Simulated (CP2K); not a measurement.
The C K edge of trioxane was computed by TDDFT (CP2K XAS_TDP, aug-cc-pVDZ, TDA) at these levels: PBEh(45%), PBEh(45%) + GW2X and PBEh(60%). The first three lines of C1 (bonded to 2 O and 2 H) with a strength over 0.0015, energy in eV and strength:

```csv
run,first,second,third
1,286.59 (0.028),286.90 (0.043),287.15 (0.026)
2,293.05 (0.027),293.35 (0.042),293.61 (0.025)
3,290.97 (0.055),290.99 (0.065),291.68 (0.041)
```

Which run is which?

Run 1: PBEh(45%) (45 % exact exchange). Run 2: PBEh(45%) + GW2X (45 % exact exchange). Run 3: PBEh(60%) (60 % exact exchange). Self-interaction lifts the core level, so the uncorrected lines rise with the share of exact exchange. The GW2X run keeps the spacings of its parent: 0.30 eV between the first two lines in run 2, 0.31 eV in run 1. Its shift is +6.46 eV, since the Kohn–Sham level at this share of exchange lies that far above the quasiparticle level.

Wall times of the underlying runs (CP2K, core-level spectrum, C3H6O3, 12 atoms, basis aug-cc-pVDZ), all on 2 threads of Arm Neoverse V1, shared host:

| level | runs | wall time |
| --- | --- | --- |
| PBEh(45%), all-electron | 2 | 25 to 61 s each |
| PBEh(60%), all-electron | 1 | 64 s |

[Banner, clock and machine lines of the logs are left out without a mark of their own.]

[Logs are printed without paths, hosts, clocks, repeated set-up lines and the standing remarks that a program may print on its own settings, such as how far it seeks lower states.]

[Hosts, paths, dates, database ids (printed as entryN), source tags and the programs' standing remarks are cut or masked in the printed files.]
